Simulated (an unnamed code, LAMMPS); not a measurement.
# Glassy 58SiO2-12Al2O3-15Na2O-15K2O (mol %) (84 atoms) in motion, part 3 of 3

How do the atoms of glassy 58SiO2-12Al2O3-15Na2O-15K2O (mol %) (84 atoms) move, and what local order do they keep?

unnamed code; Kohn-Sham DFT, PBEsol, PAW (set soft_2), plane waves.

The cell: 15 Si, 6 Al, 8 Na, 8 K and 47 O. The quench rate of 30 K/ps is orders of magnitude faster than experiment. The network of bonds at the start is that of the classical potential that made the cell. The Brillouin zone is sampled at Γ only, in a cell whose shortest periodic width is 11 Å.

So far, density (g/cm³): step 4 (structure statistics late in the run) 2.60.

## (5) Single point at the last frame (continued)

Valence density in the ab plane at fractional z = 0.496, with atoms of Si and Na and K and O within 0.2 Å of it. It is the smooth field of the valence electrons, not physical close to the nuclei.

Ten steps, logarithmic in the rise over the least value, from '_' (0 e/Å³) to '@' (16 e/Å³), each cell a mean:
```
__________________________............--==**++==::__________
______________________....__________..::--==--::..__________
__________________..------::..______..::::::..::::::....____
________________..--++****++::....::----::....::----::::..__
________________..==**####++--..::++**++==::::::------::..__
________________..--++****==::::==##%%##++--::..::::::..____
__________________..::----::....--**##**==::..__......______
________________________________..------::..__......________
......______________________________....____..==##**--____..
====::..____________________________________::##@@@@++....--
****==::..________________________..........::**%%%%==..::++
****==::..........________________::------......--::....::++
====--::..........______....____..::====--::....________..--
..::....____________..==****::____::------::::....________..
____________________--##@@@@++..__..::::::::::::....________
____________________::**%%%%==..::::::::..__..::::..________
..____________________::----::::==++++--::..::--::..________
::::....__....::::::..______..==**##**==::::------::..__..::
++++--::..::--++**++--..____..--++**++--::::::--::::....::==
****==::..::++##%%##==..____....------::............__..::==
====--::..::==**##++--........::::........______________::--
::......__..::------......::----::......::::::..__________..
______________....______..::----::....::==++==--..__________
________________________..::----::..::--++##**==::__________
```
Columns run along a (10.5 Å), rows up along b (10.5 Å). Atoms in or near the plane, at fractional coordinates: Si at (0.72, 0.85), Si at (0.71, 0.34), Na at (0.42, 0.38), Na at (0.82, 0.59), K at (0.39, 0.80), O at (0.61, 0.75), O at (0.27, 0.17).

Electrostatic potential energy in the ab plane at fractional z = 0.496, with atoms of Si and Na and K and O within 0.2 Å of it. With pseudopotentials it is smooth inside the atoms' cores, unlike the true potential.

Values in eV, 13 rows by 16 columns, each cell a mean:
```
  8   8   9   9   9   8   8   9   8   6   1 -18  -3   8   9   9
  7   7   8   8   6  -6 -15   0   8   7 -13 -41 -29   3   9   9
  8   8   8   8   4 -25 -40 -12   6 -16 -23 -27 -16   3   8   9
  9   9   9   9   7  -2  -8   3   7 -21 -18   5   5   6   8   9
  9   9   9   9   9   8   8   9  10   9   9   6  -8 -16   2   8
-19   2   8   8   8   8   9   9   9   9   8   5 -21 -35  -1   1
-17  -1   6   7   7   6   5   6   8   6   0   5   3   2   7   3
  7   6   7   8   7   0 -28 -16   5   6  -6 -17  -4   7   9   9
  9   9   9   9   8   1 -26 -14   5   1 -25 -43 -22   6   9   9
  4   8   8   8   4   8   7   8  -7 -28  -7 -14  -2   8   7   5
-19   3   5 -10 -37  -5  10   9   4  -3   6   8   9  10   7  -2
  7   8   7   4  -6   6  10   7  -4  -9  -1   8  10  10   9   8
 10   9   9  10  10  10  10   7  -1  -6  -3 -23  -2  10  10  10
```
Columns run along a (10.5 Å; values clipped at the 3rd and 97th percentile), rows up along b (10.5 Å). Atoms in or near the plane, at fractional coordinates: Si at (0.72, 0.85), Si at (0.71, 0.34), Na at (0.42, 0.38), Na at (0.82, 0.59), K at (0.39, 0.80), O at (0.61, 0.75), O at (0.27, 0.17).

Mean Löwdin charges: Al +1.23, K +0.88, Na +0.82, O -0.85, Si +1.61 e (they miss 0.99 % of the electrons, so they add up to more than the cell's charge).

A closer look about Al20, one of the 6 Al atoms: 9 atoms, nearest first, numbered in the order of the input, with positions taken from that point.

| atom | x | y | z | distance (Å) | bonds | Löwdin charge (e) | Fx | Fy | Fz (eV/Å) |
| --- | --- | --- | --- | --- | --- | --- | --- | --- | --- |
| Al20 | 0.00 | 0.00 | 0.00 | 0.00 | 4 | 1.23 | -0.45 | 0.76 | 2.25 |
| O47 | -1.47 | -0.01 | -0.88 | 1.71 | 5 | -0.94 | 1.04 | -0.73 | -1.50 |
| O80 | 1.51 | 0.69 | -0.57 | 1.76 | 4 | -0.85 | 0.64 | 1.06 | -1.09 |
| O48 | 0.01 | -1.44 | 1.13 | 1.83 | 4 | -0.83 | 0.10 | 0.29 | 0.01 |
| O70 | -0.64 | 1.44 | 1.28 | 2.03 | 4 | -0.85 | -0.03 | 0.21 | -0.42 |
| Al18 | -1.16 | -0.90 | -2.43 | 2.84 | 4 | 1.19 | 1.45 | -0.87 | -0.24 |
| Na25 | 0.72 | 0.42 | 2.94 | 3.05 | 7 | 0.82 | -0.01 | 0.40 | -0.15 |
| O53 | 0.56 | -1.63 | -2.59 | 3.11 | 3 | -0.88 | -0.73 | 0.55 | 0.12 |
| Na23 | -1.03 | 2.28 | -1.85 | 3.11 | 4 | 0.83 | 0.52 | -0.34 | -0.20 |

The column of bonds counts only the pairs O-Si within 2.16 Å, O-K within 3.58 Å, O-Na within 3.09 Å, O-Al within 2.19 Å; other neighbours, such as metal atoms beside each other in a compound, aren't counted, and periodic images can show an atom twice.

## (6) Results

* mean temperature, second half: 901.1 K
* temperature swing, second half: 48.85 K
* slope of the conserved energy against time, by least squares: 0.2491 meV/atom/ps
* free energy per atom: -748.2337 eV/atom
* pressure: 0.06336 GPa
* r.m.s. force component: 1.262 eV/Å
* gap (highest filled to lowest empty level): 2.803 eV
* wall time of the 2 DFT runs: 9.3 min

In words: Over the second half of 250 fs the temperature averages 901 K with swings of 49 K r.m.s. The conserved energy stays within 0.15 meV/atom, peak to peak. The run spans 0.25 ps, too short for its means to be equilibrium values. 79 % of the oxygens bridge two formers (Si and Al) and 21 % are non-bridging. Between filled and empty levels lie 2.80 eV (at Γ alone); a semilocal functional tends to put such gaps too low. In a disordered cell it changes from sample to sample, and tail or defect levels can set it.

**Limits.** The pressure of a single frame lacks the kinetic term, about 0.89 GPa here.

Wall times in the study that this comes from, which may hold more runs than are used here (K8Na8Al6Si15O47, 84 atoms), on shared hosts:

| program | run | level | k-mesh | cutoff | hardware | wall time |
| --- | --- | --- | --- | --- | --- | --- |
| unnamed code | dynamics of 250 steps | PBEsol | 1×1×1 | 420 eV | 4 threads of AMD EPYC 9R45 (Zen 5) | 9.2 min |
| unnamed code | SCF and DOS | PBEsol | 1×1×1 | 420 eV | 4 threads of AMD EPYC 9R45 (Zen 5) | 6.8 s |

[Logs are printed without paths, hosts, clocks, repeated set-up lines and the standing remarks that a program may print on its own settings, such as how far it seeks lower states.]

[Hosts, paths, dates, database ids (printed as entryN), source tags and the programs' standing remarks are cut or masked in the printed files.]
